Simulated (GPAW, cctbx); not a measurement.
## What do these deviations say about the bonding?

TaBi2, I4/mcm (no. 140), a = 7.1419 Å, b = 7.1419 Å, c = 5.9022 Å, α = 90.00°, β = 90.00°, γ = 90.00°.

```csv
atom,mult.,x,y,z
Bi1,8,0.1556,0.3444,1/2
Ta1,4,0,0,3/4
```

The cell comes from substitution in a known structure type and wasn't matched to any measured phase.

Absolute values of the static structure factors of the conventional cell from DFT (PBE, GPAW) against free spherical atoms, in electrons:

| hkl | d (Å) | free atoms | crystal |
| --- | --- | --- | --- |
| 110 | 5.050 | 79.11 | 79.65 |
| 200 | 3.571 | 38.30 | 38.66 |
| 002 | 2.951 | 326.51 | 326.86 |
| 211 | 2.809 | 442.68 | 442.68 |
| 112 | 2.548 | 423.69 | 422.99 |
| 220 | 2.525 | 325.94 | 325.54 |
| 202 | 2.275 | 446.36 | 445.28 |
| 310 | 2.259 | 539.81 | 539.19 |
| 222 | 1.919 | 156.02 | 155.69 |
| 321 | 1.878 | 100.01 | 99.80 |

**Question.** Which way does charge move, and which reflections show it best?

Project each element's phase sum on the total phase. At low angle |F| should rise if density moves to atoms that scatter in phase and fall if it moves to atoms that scatter against it.

| hkl | Bi in phase | Ta in phase | change (e) | (%) |
| --- | --- | --- | --- | --- |
| 110 | -2.5 | +4.0 | +0.54 | +0.7 |
| 200 | -3.0 | +4.0 | +0.35 | +0.9 |
| 002 | +8.0 | -4.0 | +0.35 | +0.1 |
| 211 | +6.1 | 0.0 | -0.01 | 0.0 |
| 112 | +2.5 | +4.0 | -0.70 | -0.2 |
| 220 | +1.1 | +4.0 | -0.41 | -0.1 |
| 202 | +3.0 | +4.0 | -1.08 | -0.2 |
| 310 | +4.4 | +4.0 | -0.61 | -0.1 |

Low-angle reflections that set elements apart and change by more than 0.05 e: 110, 200, 002 and 220. The real-space density gives Voronoi charges Bi +0.03, Ta -0.06 e. The signs that these charges predict hold for 110 and 200 and fail for 002 and 220, so the simple rule can't give the direction here. The reflections see the density near the nuclei and the atoms' change of size and shape; Voronoi cells count what crosses the midplanes.

Wall times of the underlying runs (TaBi2), on shared hosts:

| program | run | level | atoms | k-mesh | cutoff | hardware | wall time |
| --- | --- | --- | --- | --- | --- | --- | --- |
| GPAW | relaxation | PBE | 6 | 4×4×4 | 570 eV | 4 MPI ranks of Arm Neoverse N1 | 8.4 min |
| GPAW | SCF and density | PBE | 6 | 5×5×5 | 450 eV | 4 MPI ranks of Arm Neoverse N1 | 52 s |
| cctbx | structure factors | – | – | – | – | 1 thread of Arm Neoverse N1 | 0.41 s |

Each time is that of one step. Some steps read the files of earlier runs, which need not all be listed here.

[Outputs are excerpts: Python notices, other lines and further rows are left out; steps that failed or that the build refused (PBEsol, TPSS) are not shown.]

[Logs are printed without paths, hosts, clocks, repeated set-up lines and the standing remarks that a program may print on its own settings, such as how far it seeks lower states.]
